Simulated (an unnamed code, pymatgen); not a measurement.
# Powder patterns of Na₂Mo with pymatgen

Aim: the powder lines of Na2Mo, from the structure by a short script. A made-up structure: cell and coordinates come from a PBE relaxation of a made-up starting structure.

Library: pymatgen 2026.9.24; kinematic powder X-ray diffraction, neutral independent atoms without anomalous dispersion, Lorentz-polarisation factor of an unpolarised beam without monochromator. For the neutron runs: kinematic powder neutron diffraction, constant wavelength, bound coherent scattering lengths of natural elements, Lorentz factor 1/(sin² θ cos θ), nuclear scattering alone.

## Run 1: Cu Kα1 X-rays, λ = 1.54056 Å

Contents of run.py:

```python
from pymatgen.analysis.diffraction.xrd import XRDCalculator
from pymatgen.core import Lattice, Structure

s = Structure.from_spacegroup(
    "Fm-3m", Lattice.cubic(7.1087),
    ["Mo", "Na"],
    [[0, 0, 0],
     [0.25, 0.25, 0.75]], tol=1e-3)
print(s.composition.formula, "|", len(s), "sites | density %.3f g/cm^3" % s.density)
calc = XRDCalculator(wavelength="CuKa1", debye_waller_factors={"Mo": 0.83, "Na": 0.97})
pat = calc.get_pattern(s, two_theta_range=(10, 80))
from math import pi
print("  2theta        Q        d        I  hkl")
for tt, d, i, hkls in zip(pat.x, pat.d_hkls, pat.y, pat.hkls):
    if i >= 2:
        print(f"{tt:8.3f} {2 * pi / d:8.4f} {d:8.4f} {i:8.2f}  " + " ".join("(" + " ".join(map(str, h["hkl"])) + ")x%d" % h["multiplicity"] for h in hkls))
```

```console
$ python run.py
```

```text
Na8 Mo4 | 12 sites | density 2.624 g/cm^3
  2theta        Q        d        I  hkl
  21.635   1.5309   4.1042   100.00  (1 1 1)x8
  25.032   1.7677   3.5544    12.87  (2 0 0)x6
  35.695   2.5000   2.5133    87.78  (2 2 0)x12
  42.124   2.9315   2.1434    47.28  (3 1 1)x24
  44.093   3.0618   2.0521     3.51  (2 2 2)x8
  51.371   3.5355   1.7772    13.71  (4 0 0)x6
  56.370   3.8527   1.6308    18.18  (3 3 1)x24
  57.971   3.9528   1.5896     4.53  (4 2 0)x24
  64.125   4.3301   1.4511    25.23  (4 2 2)x24
  68.533   4.5927   1.3681    12.55  (5 1 1)x24 (3 3 3)x8
  75.608   4.9999   1.2567     7.10  (4 4 0)x12
  79.740   5.2291   1.2016    11.72  (5 3 1)x48
```

It took 1.3 s on 4 threads of Arm Neoverse V2, with other jobs on the host, peak memory 0.17 GiB.

12 lines are printed; the strongest is 111 at 21.64° (d = 4.104 Å).

## Run 2: neutrons of λ = 1.594 Å

Contents of sample.cif:

```cif
data_sample
_cell_length_a 7.10870
_cell_length_b 7.10870
_cell_length_c 7.10870
_cell_angle_alpha 90.0000
_cell_angle_beta 90.0000
_cell_angle_gamma 90.0000
_space_group_name_H-M_alt 'P 1'
_space_group_IT_number 1
loop_
_space_group_symop_operation_xyz
  'x,y,z'
loop_
_atom_site_label
_atom_site_type_symbol
_atom_site_fract_x
_atom_site_fract_y
_atom_site_fract_z
_atom_site_occupancy
  Mo1 Mo 0.000000 0.000000 0.000000 1
  Mo2 Mo 0.000000 0.500000 0.500000 1
  Mo3 Mo 0.500000 0.000000 0.500000 1
  Mo4 Mo 0.500000 0.500000 0.000000 1
  Na1 Na 0.250000 0.250000 0.750000 1
  Na2 Na 0.250000 0.750000 0.750000 1
  Na3 Na 0.250000 0.750000 0.250000 1
  Na4 Na 0.250000 0.250000 0.250000 1
  Na5 Na 0.750000 0.250000 0.250000 1
  Na6 Na 0.750000 0.750000 0.250000 1
  Na7 Na 0.750000 0.750000 0.750000 1
  Na8 Na 0.750000 0.250000 0.750000 1
```

File run.py:

```python
from pymatgen.analysis.diffraction.neutron import NDCalculator
from pymatgen.core import Structure

s = Structure.from_file("sample.cif")
print(s.composition.formula, "|", len(s), "sites | density %.3f g/cm^3" % s.density)
calc = NDCalculator(wavelength=1.594)
pat = calc.get_pattern(s, two_theta_range=(5, 150))
print("2theta      d       I   hkl x multiplicity")
for tt, d, i, hkls in zip(pat.x, pat.d_hkls, pat.y, pat.hkls):
    if i >= 1:
        print("%7.3f %7.4f %7.2f  " % (tt, d, i) + " ".join("(" + " ".join(map(str, h["hkl"])) + ")x%d" % h["multiplicity"] for h in hkls))
```

```console
$ python run.py
```

```text
Na8 Mo4 | 12 sites | density 2.624 g/cm^3
2theta      d       I   hkl x multiplicity
 22.395  4.1042   38.68  (1 1 1)x8
 36.977  2.5133   97.48  (2 2 0)x12
 43.659  2.1434   33.44  (3 1 1)x24
 53.290  1.7772   25.86  (4 0 0)x6
 58.511  1.6308   20.60  (3 3 1)x24
 66.632  1.4511   73.75  (4 2 2)x24
 71.263  1.3681   20.75  (5 1 1)x24 (3 3 3)x8
 78.725  1.2567   29.89  (4 4 0)x12
 83.102  1.2016   26.08  (5 3 1)x48
 90.321  1.1240   52.44  (6 2 0)x24
 94.647  1.0841   11.72  (5 3 3)x24
101.930  1.0261   16.31  (4 4 4)x8
106.388  0.9954   22.35  (7 1 1)x24 (5 5 1)x24
114.069  0.9499   97.08  (6 4 2)x48
118.899  0.9255   34.16  (7 3 1)x48 (5 5 3)x24
127.515  0.8886   13.07  (8 0 0)x6
133.187  0.8685   12.83  (7 3 3)x24
144.104  0.8378  100.00  (8 2 2)x24 (6 6 0)x12
```

It took 1.1 s on 4 threads of Arm Neoverse V2 (shared host), peak memory 0.17 GiB.

18 lines are printed; the strongest is 822+660 at 144.10° (d = 0.838 Å).

## Run 3

File run.py:

```python
from pymatgen.analysis.diffraction.xrd import XRDCalculator
from pymatgen.core import Structure

s = Structure.from_file("sample.cif")
print(s.composition.formula, "|", len(s), "sites | density %.3f g/cm^3" % s.density)
calc = XRDCalculator(wavelength=0.7873, debye_waller_factors={"Mo": 0.3, "Na": 0.45})
pat = calc.get_pattern(s, two_theta_range=(0, 1.57))
print("2theta      d       I   hkl x multiplicity")
for tt, d, i, hkls in zip(pat.x, pat.d_hkls, pat.y, pat.hkls):
    if i >= 0.5:
        print("%7.3f %7.4f %7.2f  " % (tt, d, i) + " ".join("(" + " ".join(map(str, h["hkl"])) + ")x%d" % h["multiplicity"] for h in hkls))
```

```console
$ python run.py
```

```text
Na8 Mo4 | 12 sites | density 2.624 g/cm^3
ValueError: max() iterable argument is empty
```

Run time: 0.99 s on 4 threads of Arm Neoverse V2, on a shared host, peak memory 0.18 GiB.

What went wrong?

The fault: two-theta range typed in radians. The range is in degrees of 2θ, so 0 to 1.57 holds next to nothing. This output isn't the pattern of the compound under the conditions meant.

**Reading.** The cell of run 1 is cubic, Fm-3m. All indices obey h, k, l all odd or all even, so the lattice is face-centred (F). The space group sets no further condition on zones or rows. Absences alone leave F23, Fm-3, F432, F-43m and Fm-3m; intensities must choose among them.

[Logs are printed without paths, hosts, clocks, repeated set-up lines and the standing remarks that a program may print on its own settings, such as how far it seeks lower states.]

[A formula made up here can match a known compound.]
